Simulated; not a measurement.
```
Localised basis functions on H-capped AlP nanocrystal (rod) (34 atoms)
1.0
    15.82930    0.00000    0.00000
     0.00000   15.82930    0.00000
     0.00000    0.00000   21.29230
P Al H
6 6 22
Direct
  0.36707 0.54218 0.40302
  0.36734 0.53817 0.65925
  0.54072 0.36880 0.40208
  0.53980 0.36732 0.65702
  0.53988 0.54032 0.27316
  0.53998 0.53954 0.52949
  0.45214 0.62591 0.33927
  0.62956 0.45475 0.33894
  0.45373 0.45510 0.46640
  0.45478 0.62583 0.59246
  0.62729 0.45157 0.59400
  0.45477 0.45415 0.72347
  0.31413 0.59113 0.44086
  0.31805 0.48826 0.36393
  0.31344 0.48920 0.61969
  0.31639 0.59139 0.69651
  0.49055 0.31877 0.36417
  0.59034 0.31258 0.44011
  0.59359 0.31499 0.69728
  0.48888 0.31546 0.61939
  0.48995 0.49074 0.23615
  0.59086 0.59171 0.23395
  0.51165 0.68411 0.38069
  0.39379 0.68428 0.29581
  0.68402 0.51069 0.38121
  0.68274 0.39716 0.29580
  0.39499 0.39661 0.51030
  0.59000 0.59147 0.49191
  0.51229 0.68483 0.63717
  0.39674 0.68589 0.55122
  0.68649 0.39594 0.55249
  0.68477 0.50886 0.63882
  0.39677 0.39671 0.76361
  0.51213 0.50865 0.76335
# method: Kohn-Sham DFT, PBE, PAW (set soft_2), plane waves (and 3 further levels or steps)
# program: unnamed code
# settings of one run: cutoff 420 eV, 1×1×1 k-mesh, Gaussian occupations, smearing width 0.025 eV, threads 4, repeats 1×1×1, PAW set soft 2
# cost: 13 runs, 19 min in all on 4 threads of Arm Neoverse V1, shared host (the runs of this entry)
# notes: The program’s warnings: xc potential rough in thin density. The highest filled and lowest empty levels differ by 3.19 eV (at Γ alone); a semilocal functional tends to put such gaps too low. The geometry was built by rule and isn’t relaxed at this level: its force components are 0.52 eV/Å r.m.s. Beside vacuum, support functions can miss their usual error bounds without a warning.
# free energy per atom: -238.4607 eV/atom
# r.m.s. force component: 0.518 eV/Å
# spacing of highest filled and lowest empty level: 3.187 eV
# wall time of the 12 DFT runs: 19 min
```

[Logs are printed without paths, hosts, clocks, repeated set-up lines and the standing remarks that a program may print on its own settings, such as how far it seeks lower states.]

[Hosts, paths, dates, database ids (printed as entryN), source tags and the programs' standing remarks are cut or masked in the printed files.]
